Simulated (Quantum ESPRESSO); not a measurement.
# InP (4H polytype, cell built by hand): band edges, effective masses and transport, part 4 of 6

Aim: where do the bands of InP (4H polytype, cell built by hand) have their extrema, how heavy are electrons and holes, and what Seebeck coefficient follows?

Quantum ESPRESSO 7.5; DFT PBEsol, scalar-relativistic, plane waves, GBRV ultrasoft pseudopotentials.

So far, gap on the ground-state mesh (eV): step 2 (a first look on a coarse mesh) 0.606; step 3 (relaxing cell and atoms, occupations fixed, SCF threshold …) 0.635. The relaxed cell has a = 4.139, c = 13.544 Å (conventional setting).

### Step 5. Band mesh and path

A mesh of 18×18×4 points at fixed density shows where the extrema lie and feeds the interpolation.

The input, nscf.in:

```
&CONTROL
  verbosity = 'high'
  calculation = 'nscf'
  prefix      = 'x'
  outdir      = './tmp'
  pseudo_dir  = './pseudo'
/
&SYSTEM
  nbnd = 50
  ibrav       = 0
  nat         = 8
  ntyp        = 2
  ecutwfc     = 40.0
  ecutrho     = 240.0
  occupations = 'fixed'
/
&ELECTRONS
  diago_full_acc = .true.
  diago_thr_init = 1.0d-9
  conv_thr         = 1.0d-12
  mixing_beta      = 0.7
  electron_maxstep = 100
/
ATOMIC_SPECIES
 In    114.8180  In.upf
 P      30.9738  P.upf
CELL_PARAMETERS angstrom
     4.139487083    0.000000000    0.000000000
    -2.069743542    3.584900972    0.000000000
     0.000000000    0.000000000   13.543865711
ATOMIC_POSITIONS crystal
 In     0.666666667   0.333333333  -0.000027314
 In     0.000000000   0.000000000   0.250088228
 In     0.333333333   0.666666667   0.499972686
 In     0.000000000   0.000000000   0.750088228
 P      0.666666667   0.333333333   0.187731420
 P      0.000000000   0.000000000   0.437207666
 P      0.333333333   0.666666667   0.687731420
 P      0.000000000   0.000000000   0.937207666
K_POINTS automatic
 18 18 4 0 0 0
```

Run with:

```bash
$ OMP_NUM_THREADS=1 mpirun -n 4 pw.x -nk 4 -in nscf.in > nscf.out
```

What it wrote:

```text
[banner, memory and clock lines left out]
Program PWSCF v.7.5

     Atomic positions and unit cell read from directory:
     ./tmp/x.save/

     Message from routine setup:
     using ibrav=0 with symmetry is DISCOURAGED, use correct ibrav instead

     G-vector sticks info

     bravais-lattice index     =            0
     lattice parameter (alat)  =       7.8225  a.u.
     unit-cell volume          =    1356.3224 (a.u.)^3
     number of atoms/cell      =            8
     number of atomic types    =            2
     number of electrons       =        72.00
     number of Kohn-Sham states=           50
     kinetic-energy cutoff     =      40.0000  Ry
     charge density cutoff     =     240.0000  Ry
     Exchange-correlation= SLA  PW   PSX  PSC
                           (   1   4  10   8   0   0   0)

     celldm(1)=   7.822497  celldm(2)=   0.000000  celldm(3)=   0.000000
     celldm(4)=   0.000000  celldm(5)=   0.000000  celldm(6)=   0.000000

     crystal axes: (cart. coord. in units of alat)
               a(1) = (   1.000000   0.000000   0.000000 )
               a(2) = (  -0.500000   0.866025   0.000000 )
               a(3) = (   0.000000   0.000000   3.271871 )

     reciprocal axes: (cart. coord. in units 2 pi/alat)
               b(1) = (  1.000000  0.577350 -0.000000 )
               b(2) = (  0.000000  1.154701  0.000000 )
               b(3) = (  0.000000 -0.000000  0.305636 )

     PseudoPot. # 1 for In read from file:
     ./pseudo/In.upf
     Pseudo is Ultrasoft + core correction, Zval = 13.0
     Using radial grid of  889 points,  6 beta functions with:
                l(1) =   0
                l(2) =   0
                l(3) =   1
                l(4) =   1
                l(5) =   2
                l(6) =   2
     Q(r) pseudized with  6 coefficients,  rinner =    1.400   1.400   1.400
                                                       1.400   1.400

     PseudoPot. # 2 for P  read from file:
     ./pseudo/P.upf
     Pseudo is Ultrasoft + core correction, Zval =  5.0
     Using radial grid of  903 points,  6 beta functions with:
                l(1) =   0
                l(2) =   0
                l(3) =   1
                l(4) =   1
                l(5) =   2
                l(6) =   2
     Q(r) pseudized with  8 coefficients,  rinner =    1.300   1.300   1.300
                                                       1.300   1.300

     atomic species   valence    mass     pseudopotential
     In               13.00   114.81800     In( 1.00)
     P                 5.00    30.97380     P ( 1.00)

     12 Sym. Ops. (no inversion) found ( 6 have fractional translation)

   Cartesian axes

     site n.     atom                  positions (alat units)
         1        In     tau(   1) = (   0.5000000   0.2886751  -0.0000894  )
         2        In     tau(   2) = (   0.0000000   0.0000000   0.8182563  )
         3        In     tau(   3) = (  -0.0000000   0.5773503   1.6358459  )
         4        In     tau(   4) = (   0.0000000   0.0000000   2.4541916  )
         5        P      tau(   5) = (   0.5000000   0.2886751   0.6142329  )
         6        P      tau(   6) = (   0.0000000   0.0000000   1.4304869  )
         7        P      tau(   7) = (  -0.0000000   0.5773503   2.2501682  )
         8        P      tau(   8) = (   0.0000000   0.0000000   3.0664221  )

   Crystallographic axes

     site n.     atom                  positions (cryst. coord.)
         1        In     tau(   1) = (  0.6666667  0.3333333 -0.0000273  )
         2        In     tau(   2) = (  0.0000000  0.0000000  0.2500882  )
         3        In     tau(   3) = (  0.3333333  0.6666667  0.4999727  )
         4        In     tau(   4) = (  0.0000000  0.0000000  0.7500882  )
         5        P      tau(   5) = (  0.6666667  0.3333333  0.1877314  )
         6        P      tau(   6) = (  0.0000000  0.0000000  0.4372077  )
         7        P      tau(   7) = (  0.3333333  0.6666667  0.6877314  )
         8        P      tau(   8) = (  0.0000000  0.0000000  0.9372077  )

     number of k points=   111
                       cart. coord. in units 2pi/alat
        k(    1) = (   0.0000000   0.0000000   0.0000000), wk =   0.0015432
        k(    2) = (   0.0000000   0.0000000   0.0764089), wk =   0.0030864
        k(    3) = (   0.0000000   0.0000000  -0.1528178), wk =   0.0015432
        k(    4) = (   0.0000000   0.0641500   0.0000000), wk =   0.0092593
        k(    5) = (   0.0000000   0.0641500   0.0764089), wk =   0.0185185
        k(    6) = (   0.0000000   0.0641500  -0.1528178), wk =   0.0092593
        [...]

                       cryst. coord.
        k(    1) = (   0.0000000   0.0000000   0.0000000), wk =   0.0015432
        k(    2) = (   0.0000000   0.0000000   0.2500000), wk =   0.0030864
        k(    3) = (   0.0000000   0.0000000  -0.5000000), wk =   0.0015432
        k(    4) = (   0.0000000   0.0555556   0.0000000), wk =   0.0092593
        k(    5) = (   0.0000000   0.0555556   0.2500000), wk =   0.0185185
        k(    6) = (   0.0000000   0.0555556  -0.5000000), wk =   0.0092593
        [...]

     Dense  grid:    85129 G-vectors     FFT dimensions: (  40,  40, 128)

     Smooth grid:    46423 G-vectors     FFT dimensions: (  32,  32, 108)

     Dynamical RAM for                 wfc:       4.42 MB

     Dynamical RAM for     wfc (w. buffer):       4.42 MB

     Dynamical RAM for           str. fact:       2.60 MB

     Dynamical RAM for           local pot:       0.00 MB

     Dynamical RAM for          nlocal pot:      12.73 MB

     Dynamical RAM for                qrad:       2.49 MB

     Dynamical RAM for          rho,v,vnew:       8.58 MB

     Dynamical RAM for           G-vectors:       5.23 MB

     Dynamical RAM for          h,s,v(r/c):       0.46 MB

     Dynamical RAM for          <psi|beta>:       0.11 MB

     Dynamical RAM for                 psi:       8.84 MB

     Dynamical RAM for                hpsi:       8.84 MB

     Dynamical RAM for                spsi:       8.84 MB

     Dynamical RAM for      wfcinit/wfcrot:       8.90 MB

     Dynamical RAM for           addusdens:      62.67 MB

     The potential is recalculated from file :
     ./tmp/x.save/charge-density

     Starting wfcs are   52 randomized atomic wfcs

     Band Structure Calculation
     Davidson diagonalization with overlap

     Computing kpt #:     1  of    28 on this pool

     Computing kpt #:     2  of    28 on this pool

     Computing kpt #:     3  of    28 on this pool

     Computing kpt #:     4  of    28 on this pool

     Computing kpt #:     5  of    28 on this pool

     Computing kpt #:     6  of    28 on this pool

     Computing kpt #:     7  of    28 on this pool

     Computing kpt #:     8  of    28 on this pool

     Computing kpt #:     9  of    28 on this pool

     Computing kpt #:    10  of    28 on this pool

     Computing kpt #:    11  of    28 on this pool

     Computing kpt #:    12  of    28 on this pool

     Computing kpt #:    13  of    28 on this pool

     Computing kpt #:    14  of    28 on this pool

     Computing kpt #:    15  of    28 on this pool

     Computing kpt #:    16  of    28 on this pool

[...]
Computing kpt #:    21  of    28 on this pool

     Computing kpt #:    22  of    28 on this pool

     Computing kpt #:    23  of    28 on this pool

     Computing kpt #:    24  of    28 on this pool

     Computing kpt #:    25  of    28 on this pool

     Computing kpt #:    26  of    28 on this pool

     Computing kpt #:    27  of    28 on this pool

     Computing kpt #:    28  of    28 on this pool

     ethr =  1.00E-09,  avg # of iterations = 52.3

     End of band structure calculation

          k = 0.0000 0.0000 0.0000 (  5769 PWs)   bands (ev):

    -7.3799  -7.3211  -7.3192  -7.2559  -7.2521  -7.2521  -7.2413  -7.2413
    -7.2286  -7.2286  -7.2208  -7.2208  -7.1089  -7.1089  -7.1058  -7.1058
    -7.0919  -7.0919  -7.0852  -7.0852  -4.6620  -3.9785  -3.9709  -2.8955
     1.0935   3.4046   3.4209   5.9070   5.9070   6.3398   6.3398   6.3746
     6.3746   6.8821   6.9361   6.9361   7.5706   8.1897   8.5018   8.7841
    10.8591  10.8591  11.0003  11.3079  11.3079  11.7409  11.7409  11.9791
    11.9791  12.0439

          k = 0.0000 0.0000 0.0764 (  5764 PWs)   bands (ev):

    -7.3755  -7.3434  -7.2963  -7.2612  -7.2508  -7.2508  -7.2434  -7.2434
    -7.2269  -7.2269  -7.2215  -7.2215  -7.1086  -7.1086  -7.1062  -7.1062
    -7.0908  -7.0908  -7.0861  -7.0861  -4.6164  -4.2636  -3.6368  -3.0088
     1.2873   2.5448   4.3527   5.9383   5.9383   6.1735   6.1735   6.2494
     6.5587   6.5587   6.8848   6.8848   8.0841   8.2212   8.4250   8.7901
    10.9190  10.9190  10.9692  11.2333  11.2333  11.4171  11.7767  11.7767
    11.9424  11.9424

          k = 0.0000 0.0000-0.1528 (  5788 PWs)   bands (ev):

    -7.3630  -7.3630  -7.2754  -7.2754  -7.2475  -7.2475  -7.2475  -7.2475
    -7.2239  -7.2239  -7.2239  -7.2239  -7.1076  -7.1076  -7.1076  -7.1076
    -7.0884  -7.0884  -7.0884  -7.0884  -4.4814  -4.4814  -3.2904  -3.2904
     1.8078   1.8078   5.3167   5.3167   6.0297   6.0297   6.0297   6.0297
[...]
11.8585  11.8585

          k = 0.0000 0.0642 0.0000 (  5753 PWs)   bands (ev):

[...]
6.3231   6.4910   6.8481   6.9027   7.9673   8.4306   8.7275   8.9992
    10.7863  10.9196  11.0512  11.1594  11.4038  11.4813  11.7987  11.9214
    12.0646  12.1054

     [... levels at further points cut ...]
          k = 0.3333 0.5774-0.1528 (  5826 PWs)   bands (ev):

    -7.4051  -7.4051  -7.3998  -7.3998  -7.2081  -7.2081  -7.1898  -7.1898
    -7.1820  -7.1820  -7.1701  -7.1701  -7.1184  -7.1184  -7.1080  -7.1080
    -7.1018  -7.1018  -7.0849  -7.0849  -2.3872  -2.3872  -2.3698  -2.3698
     1.3405   1.3405   1.3675   1.3675   3.3242   3.3242   3.8653   3.8653
     4.8633   4.8633   5.1230   5.1230   9.4065   9.4065  10.3411  10.3411
    11.4021  11.4021  12.0778  12.0778  12.5243  12.5243  12.8807  12.8807
    14.0904  14.0904

     highest occupied, lowest unoccupied level (ev):     6.9361    7.5706

     XML data file, pseudopotentials, collected wavefunctions
```

It took 2.9 min on 4 MPI ranks of Arm Neoverse V2, shared host; peak memory 0.13 GiB; 12 min of CPU time.

This step gave:

```
gap on the band mesh : 0.6345 eV
```

[end of part 4 of 6]

[Launcher and loader lines and one remark on files are left out of these logs.]

[Logs are printed without paths, hosts, clocks, repeated set-up lines and the standing remarks that a program may print on its own settings, such as how far it seeks lower states.]

[Hosts, paths, dates, database ids (printed as entryN), source tags and the programs' standing remarks are cut or masked in the printed files.]
